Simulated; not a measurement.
# Minibands of MoSe2/WSe2 superlattices, part 5 of 6

Aim: gap, minibands and decay constants of MoSe2/WSe2 superlattices of several periods. The crystals are MoSe2 3R layers and WSe2 3R layers, on a common net of side 3.3 Å (+0.0 % and +0.0 % against typed lattice constants near PBE's). Layer spacings come from each crystal relaxed along the normal on that net, and the joins take the mean spacing. The stacks are then relaxed. The first steps treat the bulk crystals alone.

PBE+D3(BJ) DFT, plane waves, PAW files (the session's first sound run).

So far, gap on path (eV): step 3 (band edges, crystal MoSe2 3R layers) 0.727; step 5 (the bulk crystal and its band edges, crystal WSe2 3R layers) 0.895; step 7 (band edges of the superlattice, atomic layers of each crystal 3×3) 0.793; step 10 (band edges of the superlattice, atomic layers of each crystal 6×6) 0.773; step 13 (band edges of the superlattice, atomic layers of each crystal 9×9) 0.748.

The structure was built from a prototype and need not be the compound's stable phase.

## Step 15: Relaxing the interfaces, stack MoSe2 12 / WSe2 12, atomic layers of each crystal 12×12

This step: PBE+D3(BJ) DFT, plane waves, PAW files.

System of this step: MoSe2 (12) / WSe2 (12). The cell holds 24 atoms: 16 Se, 4 Mo and 4 W. Its edges and angles: a = 3.300 Å, b = 3.300 Å, c = 50.725 Å, α = 91.9°, β = 88.1°, γ = 120.0°. Regions: 0: MoSe2, 12 atoms (8 Se and 4 Mo); 1: WSe2, 12 atoms (8 Se and 4 W). The structure's axis is c.

The stack is relaxed at a fixed cell, since the spacings at the joins were only estimated. The total length stays as laid.

Input file input.yaml:

```yaml
crystal:
  lattice:
    - [3.3, 0.0, 0.0]
    - [-1.65, 2.8578838325, 0.0]
    - [1.65, -0.9526279442, 50.6893546167]
  atoms:
    - { symbol: Se, position: [0.3333333333, 0.6666666667, 0.0] }
    - { symbol: Mo, position: [-0.0109393141, 0.0109393141, 0.0328179424] }
    - { symbol: Se, position: [0.3114398623, 0.6885601377, 0.065680413] }
    - { symbol: Se, position: [-0.0414929715, 0.0414929715, 0.1244789146] }
    - { symbol: Mo, position: [0.614234381, 0.385765619, 0.1572968569] }
    - { symbol: Se, position: [-0.0633864425, 0.0633864425, 0.1901593275] }
    - { symbol: Se, position: [0.5836807236, 0.4163192764, 0.2489578292] }
    - { symbol: Mo, position: [0.2394080762, 0.7605919238, 0.2817757715] }
    - { symbol: Se, position: [0.5617872526, 0.4382127474, 0.3146382421] }
    - { symbol: Se, position: [0.2088544188, 0.7911455812, 0.3734367437] }
    - { symbol: Mo, position: [-0.1354182287, 0.1354182287, 0.4062546861] }
    - { symbol: Se, position: [0.1869609478, 0.8130390522, 0.4391171567] }
    - { symbol: Se, position: [-0.1660747998, 0.1660747998, 0.4982243994] }
    - { symbol: W, position: [0.4895807545, 0.5104192455, 0.5312577364] }
    - { symbol: Se, position: [-0.1881098337, 0.1881098337, 0.564329501] }
    - { symbol: Se, position: [0.4587515051, 0.5412484949, 0.6237454848] }
    - { symbol: W, position: [0.1144070594, 0.8855929406, 0.6567788218] }
    - { symbol: Se, position: [0.4367164712, 0.5632835288, 0.6898505865] }
    - { symbol: Se, position: [0.0835778099, 0.9164221901, 0.7492665702] }
    - { symbol: W, position: [-0.2607666358, 0.2607666358, 0.7822999073] }
    - { symbol: Se, position: [0.061542776, 0.938457224, 0.8153716719] }
    - { symbol: Se, position: [-0.2915958852, 0.2915958852, 0.8747876557] }
    - { symbol: W, position: [0.3640596691, 0.6359403309, 0.9078209927] }
    - { symbol: Se, position: [-0.3136309191, 0.3136309191, 0.9408927573] }
kpoints:
  mp_grid: { grid: [8, 8, 2] }
scf:
  occupations: { method: fixed }
  max_iter: 120
hamiltonian:
  xc: pbe
  dispersion: d3bj
output:
  eigenvalues: false
  forces: true
relax:
  f_tol: 0.02
  max_steps: 40
```

Launch:

```
> dft run input.yaml --threads 8 --pin off --max-ram 20480MiB --backend cpu --events-out ev --progress --plain --runs-dir out
```

Numbers of over 12 decimals in the logs are rounded to 6 here.

Output:

```text
[...]
Crystal: 24 atoms, lattice volume = 478.052 Å³
Basis set: ecut = 420 eV, 9487 PW (Γ), exchange–correlation on 48×48×720 points (8 copies of the dense FFT grid, shifted against one another)
Bands: 221, of which v1, the nominal top of the filled ones, is band 184 counted from 1 (183 counted from 0)
Symmetry: 2 space group operations
k-points: 42 of 128 (time reversal used)
[...]
- { symbol: W, position: [0.114407, 0.885593, 0.656779] }
[...]
- { symbol: Se, position: [0.083578, 0.916422, 0.749267] }
    - { symbol: W, position: [-0.260767, 0.260767, 0.7822999073] }
    - { symbol: Se, position: [0.061543, 0.938457, 0.815372] }
    - { symbol: Se, position: [-0.291596, 0.291596, 0.874788] }
    - { symbol: W, position: [0.364060, 0.6359403309, 0.907821] }
    - { symbol: Se, position: [-0.3136309191, 0.313631, 0.940893] }
[...]
[key lines of the parts left out:]
SCF converged after 4 iterations
Free energy (F): -148894.321851 eV
Fermi energy:    13.096535 eV
```

Elapsed: 91 s, on 8 threads of Arm Neoverse V2, shared host; peak memory 5.7 GiB.

No atom moved by 0.005 Å in the relaxation.

The largest force component on a free atom ends at 0.0043 eV/Å.

## Step 16: Band edges of the superlattice, atomic layers of each crystal 12×12

This step: PBE DFT, plane waves, PAW files.

Another period, with its own band edges.

Edit input.yaml of step 15 so:

```diff
@@ -32,2 +32,3 @@
   mp_grid: { grid: [8, 8, 2] }
+  band_path: { path: [VBM, CBM], npoints: 24 }
 scf:
@@ -37,8 +38,6 @@
   xc: pbe
-  dispersion: d3bj
 output:
-  eigenvalues: false
-  forces: true
-relax:
-  f_tol: 0.02
-  max_steps: 40
+  eigenvalues: true
+  write_potential: true
+  write_density: true
+  volumetric_format: npy
```

Output:

```text
[...]
Crystal: 24 atoms, lattice volume = 478.052 Å³
Basis set: ecut = 420 eV, 9487 PW (Γ)
Bands: 221, of which v1, the nominal top of the filled ones, is band 184 counted from 1 (183 counted from 0)
Symmetry: 2 space group operations
k-points: 42 of 128 (time reversal used)
[...]
--- Band table (eV; the first three rows and the last of 42) ---
  k-point 0: bands = [... 180 lower, 12.8985, 13.0189, 13.0427, 13.0966, 15.3028, 15.3028, 15.3341, 15.3341, ... 33 higher]
  k-point 1: bands = [... 180 lower, 12.9662, 12.9879, 13.0521, 13.0959, 15.3028, 15.3028, 15.3341, 15.3341, ... 33 higher]
  k-point 2: bands = [... 180 lower, 12.5998, 12.6230, 12.6574, 12.6872, 14.8617, 14.9028, 14.9361, 14.9606, ... 33 higher]
  k-point 41: bands = [... 180 lower, 11.8632, 11.8836, 11.9391, 11.9904, 14.4289, 14.4442, 14.4631, 14.4827, ... 33 higher]
[key lines of the parts left out:]
SCF converged after 9 iterations
Free energy (F): -148882.934370 eV
Fermi energy:    13.096585 eV
```

Elapsed: 14 min, on 8 threads; peak memory 7.3 GiB; 1.9 h of CPU time.

Electronic bands along the path, in eV, zero at the Fermi level (highest filled level under fixed occupations); v1 is the highest filled band, c1 the lowest empty one:

```
  point     v4     v3     v2     v1    c1    c2    c3    c4
    VBM  -0.20  -0.08  -0.05   0.00  2.21  2.21  2.24  2.24
halfway  -0.73  -0.71  -0.68  -0.67  1.43  1.50  1.55  1.62
    CBM  -1.19  -1.16  -1.12  -1.09  0.72  0.87  0.96  1.17
```

The searched edges give 0.725 eV, under the 0.816 eV of the mesh, which misses an edge.

Between step 7 and this run (24 atoms and atomic layers of each crystal 12×12) the value for the gap on path moves from 0.793 eV to 0.725 eV.

## Step 17: Minibands and complex bands along the stacking, atomic layers of each crystal 12×12

This step: PBE DFT, plane waves, PAW files; complex bands by layer matching along the plane's normal.

The whole cell is now the period, so open channels are minibands and Im kz is the decay through the stack.

Edit input.yaml of step 16 so:

```diff
@@ -32,3 +32,2 @@
   mp_grid: { grid: [8, 8, 2] }
-  band_path: { path: [VBM, CBM], npoints: 24 }
 scf:
@@ -40,4 +39,6 @@
   eigenvalues: true
-  write_potential: true
-  write_density: true
-  volumetric_format: npy
+  transmission:
+    leads: [[0, 0]]
+    kpoints: [[0.0, 0.0], [0.5, 0.0]]
+    e_range: [-1.5, 2.32]
+    de: 0.05
```

Output:

```text
[...]
Crystal: 24 atoms, lattice volume = 478.052 Å³
Basis set: ecut = 420 eV, 9487 PW (Γ)
Bands: 221, of which v1, the nominal top of the filled ones, is band 184 counted from 1 (183 counted from 0)
Symmetry: 2 space group operations
k-points: 42 of 128 (time reversal used)
[...]
k-point 2: bands = [... 180 lower, 12.5998, 12.6230, 12.6574, 12.6872, 14.8617, 14.9028, 14.9361, 14.9606, ... 33 higher]
  k-point 41: bands = [... 180 lower, 11.8632, 11.8836, 11.9391, 11.9904, 14.4289, 14.4442, 14.4631, 14.4827, ... 33 higher]
--- Transmission ---
  basis      : 85 plane waves across, 75 finite elements along
  points     : 2, as listed
[...]
channels       : 0.000000e0 a spin
[...]
[key lines of the parts left out:]
SCF converged after 9 iterations
Free energy (F): -148882.934370 eV
Fermi energy:    13.096585 eV
```

Wall time 93 s (8 threads); peak memory 5.9 GiB.

## Step 18: Relaxation, stack MoSe2 15 / WSe2 15, atomic layers of each crystal 15×15

This step: PBE+D3(BJ) DFT, plane waves, PAW files.

System of this step: MoSe2 (15) / WSe2 (15). The cell holds 30 atoms: 20 Se, 5 Mo and 5 W. Its edges and angles: a = 3.300 Å, b = 3.300 Å, c = 63.390 Å, α = 88.5°, β = 91.5°, γ = 120.0°. Regions: 0: MoSe2, 15 atoms (10 Se and 5 Mo); 1: WSe2, 15 atoms (10 Se and 5 W). The structure's axis is c.

The stack is relaxed at a fixed cell, since the spacings at the joins were only estimated. The total length stays as laid.

Input file input.yaml:

```yaml
crystal:
  lattice:
    - [3.3, 0.0, 0.0]
    - [-1.65, 2.8578838325, 0.0]
    - [-1.65, 0.9526279442, 63.3616932708]
  atoms:
    - { symbol: Se, position: [0.3333333333, 0.6666666667, 0.0] }
    - { symbol: Mo, position: [0.0087514513, -0.0087514513, 0.0262543539] }
    - { symbol: Se, position: [0.3508481101, 0.6491518899, 0.0525443304] }
    - { symbol: Se, position: [0.0331943772, -0.0331943772, 0.0995831317] }
    - { symbol: Mo, position: [0.7086124952, 0.2913875048, 0.1258374856] }
    - { symbol: Se, position: [0.050709154, -0.050709154, 0.152127462] }
    - { symbol: Se, position: [0.7330554211, 0.2669445789, 0.1991662633] }
    - { symbol: Mo, position: [0.4084735391, 0.5915264609, 0.2254206172] }
    - { symbol: Se, position: [0.7505701979, 0.2494298021, 0.2517105937] }
    - { symbol: Se, position: [0.432916465, 0.567083535, 0.298749395] }
    - { symbol: Mo, position: [0.108334583, -0.108334583, 0.3250037489] }
    - { symbol: Se, position: [0.4504312418, 0.5495687582, 0.3512937254] }
    - { symbol: Se, position: [0.1327775089, -0.1327775089, 0.3983325267] }
    - { symbol: Mo, position: [0.8081956268, 0.1918043732, 0.4245868805] }
    - { symbol: Se, position: [0.1502922857, -0.1502922857, 0.450876857] }
    - { symbol: Se, position: [0.8327208837, 0.1672791163, 0.4981626512] }
    - { symbol: W, position: [0.5081964403, 0.4918035597, 0.5245893208] }
    - { symbol: Se, position: [0.8503489108, 0.1496510892, 0.5510467325] }
    - { symbol: Se, position: [0.5328598398, 0.4671401602, 0.5985795195] }
    - { symbol: W, position: [0.2083353964, -0.2083353964, 0.6250061891] }
    - { symbol: Se, position: [0.5504878669, 0.4495121331, 0.6514636008] }
    - { symbol: Se, position: [0.232998796, -0.232998796, 0.6989963879] }
    - { symbol: W, position: [0.9084743525, 0.0915256475, 0.7254230575] }
    - { symbol: Se, position: [0.2506268231, -0.2506268231, 0.7518804692] }
    - { symbol: Se, position: [0.9331377521, 0.0668622479, 0.7994132562] }
    - { symbol: W, position: [0.6086133086, 0.3913866914, 0.8258399258] }
    - { symbol: Se, position: [0.9507657792, 0.0492342208, 0.8522973375] }
    - { symbol: Se, position: [0.6332767082, 0.3667232918, 0.8998301245] }
    - { symbol: W, position: [0.3087522647, -0.3087522647, 0.9262567941] }
    - { symbol: Se, position: [0.6509047353, 0.3490952647, 0.9527142058] }
kpoints:
  mp_grid: { grid: [8, 8, 2] }
scf:
  occupations: { method: fixed }
  max_iter: 120
hamiltonian:
  xc: pbe
  dispersion: d3bj
output:
  eigenvalues: false
  forces: true
relax:
  f_tol: 0.02
  max_steps: 40
```

Output:

```text
[...]
Crystal: 30 atoms, lattice volume = 597.565 Å³
Basis set: ecut = 420 eV, 11863 PW (Γ), exchange–correlation on 48×48×864 points (8 copies of the dense FFT grid, shifted against one another)
Bands: 276, of which v1, the nominal top of the filled ones, is band 230 counted from 1 (229 counted from 0)
Symmetry: 2 space group operations
k-points: 42 of 128 (time reversal used)
[...]
- { symbol: W, position: [0.9084743525, 0.0915256475, 0.7254230575] }
[...]
- { symbol: Se, position: [0.933138, 0.066862, 0.7994132562] }
    - { symbol: W, position: [0.608613, 0.391387, 0.825840] }
    - { symbol: Se, position: [0.950766, 0.049234, 0.8522973375] }
    - { symbol: Se, position: [0.633277, 0.366723, 0.899830] }
    - { symbol: W, position: [0.308752, -0.308752, 0.9262567941] }
    - { symbol: Se, position: [0.650905, 0.349095, 0.952714] }
[...]
[key lines of the parts left out:]
SCF converged after 4 iterations
Free energy (F): -186117.902475 eV
Fermi energy:    13.101049 eV
```

Elapsed: 2.8 min, on 8 threads; peak memory 8.5 GiB; 22 min of CPU time.

The largest force component on a free atom ends at 0.0043 eV/Å.

## Step 19: Band edges of the superlattice, atomic layers of each crystal 15×15

This step: PBE DFT, plane waves, PAW files.

Another period, with its own band edges.

Edit input.yaml of step 18 so:

```diff
@@ -38,2 +38,3 @@
   mp_grid: { grid: [8, 8, 2] }
+  band_path: { path: [VBM, CBM], npoints: 24 }
 scf:
@@ -43,8 +44,6 @@
   xc: pbe
-  dispersion: d3bj
 output:
-  eigenvalues: false
-  forces: true
-relax:
-  f_tol: 0.02
-  max_steps: 40
+  eigenvalues: true
+  write_potential: true
+  write_density: true
+  volumetric_format: npy
```

Output:

```text
[...]
Crystal: 30 atoms, lattice volume = 597.565 Å³
Basis set: ecut = 420 eV, 11863 PW (Γ)
Bands: 276, of which v1, the nominal top of the filled ones, is band 230 counted from 1 (229 counted from 0)
Symmetry: 2 space group operations
k-points: 42 of 128 (time reversal used)
[...]
--- Band table (eV; the first three rows and the last of 42) ---
  k-point 0: bands = [... 226 lower, 12.9691, 13.0312, 13.0609, 13.1011, 15.2987, 15.2987, 15.3219, 15.3219, ... 42 higher]
  k-point 1: bands = [... 226 lower, 13.0049, 13.0161, 13.0633, 13.1010, 15.2987, 15.2987, 15.3219, 15.3219, ... 42 higher]
  k-point 2: bands = [... 226 lower, 12.6197, 12.6338, 12.6675, 12.6906, 14.8562, 14.8881, 14.9198, 14.9473, ... 42 higher]
  k-point 41: bands = [... 226 lower, 11.8882, 11.8919, 11.9532, 11.9969, 14.4260, 14.4390, 14.4532, 14.4696, ... 42 higher]
[key lines of the parts left out:]
SCF converged after 9 iterations
Free energy (F): -186103.668031 eV
Fermi energy:    13.101095 eV
```

It took 29 min on 8 threads; peak memory 11 GiB; 3.8 h of CPU time.

The electronic bands at the labelled points (eV, zero at the Fermi level (highest filled level under fixed occupations); v1 is the highest filled band, c1 the lowest empty one):

```
  point     v4     v3     v2     v1    c1    c2    c3    c4
    VBM  -0.13  -0.07  -0.04   0.00  2.20  2.20  2.22  2.22
halfway  -0.73  -0.70  -0.68  -0.67  1.41  1.47  1.53  1.59
    CBM  -1.18  -1.15  -1.12  -1.09  0.71  0.82  0.92  1.05
```

The searched edges give 0.708 eV, under the 0.798 eV of the mesh, which misses an edge.

For the gap on path, step 7 gave 0.793 eV; this run, with 30 atoms and atomic layers of each crystal 15×15, gives 0.708 eV.

## Step 20: Minibands and complex bands along the stacking, atomic layers of each crystal 15×15

This step: PBE DFT, plane waves, PAW files; complex bands by layer matching along the plane's normal.

The whole cell is now the period, so open channels are minibands and Im kz is the decay through the stack.

Edit input.yaml of step 19 so:

```diff
@@ -38,3 +38,2 @@
   mp_grid: { grid: [8, 8, 2] }
-  band_path: { path: [VBM, CBM], npoints: 24 }
 scf:
@@ -46,4 +45,6 @@
   eigenvalues: true
-  write_potential: true
-  write_density: true
-  volumetric_format: npy
+  transmission:
+    leads: [[0, 0]]
+    kpoints: [[0.0, 0.0], [0.5, 0.0]]
+    e_range: [-1.5, 2.3]
+    de: 0.05
```

Output:

```text
[...]
Crystal: 30 atoms, lattice volume = 597.565 Å³
Basis set: ecut = 420 eV, 11863 PW (Γ)
Bands: 276, of which v1, the nominal top of the filled ones, is band 230 counted from 1 (229 counted from 0)
Symmetry: 2 space group operations
k-points: 42 of 128 (time reversal used)
[...]
k-point 2: bands = [... 226 lower, 12.6197, 12.6338, 12.6675, 12.6906, 14.8562, 14.8881, 14.9198, 14.9473, ... 42 higher]
  k-point 41: bands = [... 226 lower, 11.8882, 11.8919, 11.9532, 11.9969, 14.4260, 14.4390, 14.4532, 14.4696, ... 42 higher]
--- Transmission ---
  basis      : 85 plane waves across, 91 finite elements along
  points     : 2, as listed
[...]
channels       : 0.000000e0 a spin
[...]
[key lines of the parts left out:]
SCF converged after 9 iterations
Free energy (F): -186103.668031 eV
Fermi energy:    13.101095 eV
```

It took 2.8 min on 8 threads; peak memory 8.9 GiB; 22 min of CPU time.

(Continued in part 6 of 6.)

[Logs are printed without paths, hosts, clocks, repeated set-up lines and the standing remarks that a program may print on its own settings, such as how far it seeks lower states.]

[Hosts, paths, dates, database ids (printed as entryN), source tags and the programs' standing remarks are cut or masked in the printed files.]
